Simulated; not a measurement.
# The potential step between two gates: 2H-MoS2 under Nb2CCl2 MXene, AA'

Two oppositely charged gates put a neutral stack in a displacement field D. The voltage between them is D/ε₀ times an electrical distance, shorter than the real one because the stack screens.

Set-up. Plane waves with PAW datasets (the program's set soft_2), PBE-D3(BJ); isolated slab, charged sheets 4.5 Å from the outer atoms behind model barriers, atoms held. Voltages count from the uncharged case.

```tsv
run	D/ε₀ (V/nm)	step in an electron's potential, upper less lower gate (eV)
run 1	−1.810	−1.370
run 2	0.000	0.000
run 3	0.905	0.680
run 4	1.810	1.360
run 5	2.714	2.039
run 6	3.619	?
```

**Question.** What value belongs in the row marked “?”, and how far can the other rows tell?

A least-squares line through the 5 rows shown has slope 0.7534 and intercept −0.0035; no row lies more than 0.004 eV off it. The size of the slope, 0.753 nm, is the electrical distance; the sheets are 2.092 nm apart, and screening reaches beyond the outer atoms. At 3.619 it gives 0.7534 × 3.619 + (−0.0035) = 2.723 eV, beyond the rows fitted. Rounding and scatter of the rows alone allow about ±0.004 eV there.

The run itself gives 2.717 eV: a miss of −0.006 eV, or 0.2 % of the value. Screening stays linear to within 1 % over this range.

Caveats: The gates are model sheets, not atoms.

Wall times in the study that this comes from, which may hold more runs than are used here (PBE-D3(BJ), Nb2MoCS2Cl2, 8 atoms, cutoff 420 eV), all on 4 threads of Arm Neoverse V1, shared host:

| run | k-mesh | runs | wall time |
| --- | --- | --- | --- |
| cell relaxation | 12×12×1 | 1 | 2.8 min |
| SCF, bands and DOS | 30×30×1 | 3 | 2.8 to 2.9 min each |
| SCF and bands | 30×30×1 | 3 | 2.4 to 2.7 min each |

[Logs are printed without paths, hosts, clocks, repeated set-up lines and the standing remarks that a program may print on its own settings, such as how far it seeks lower states.]
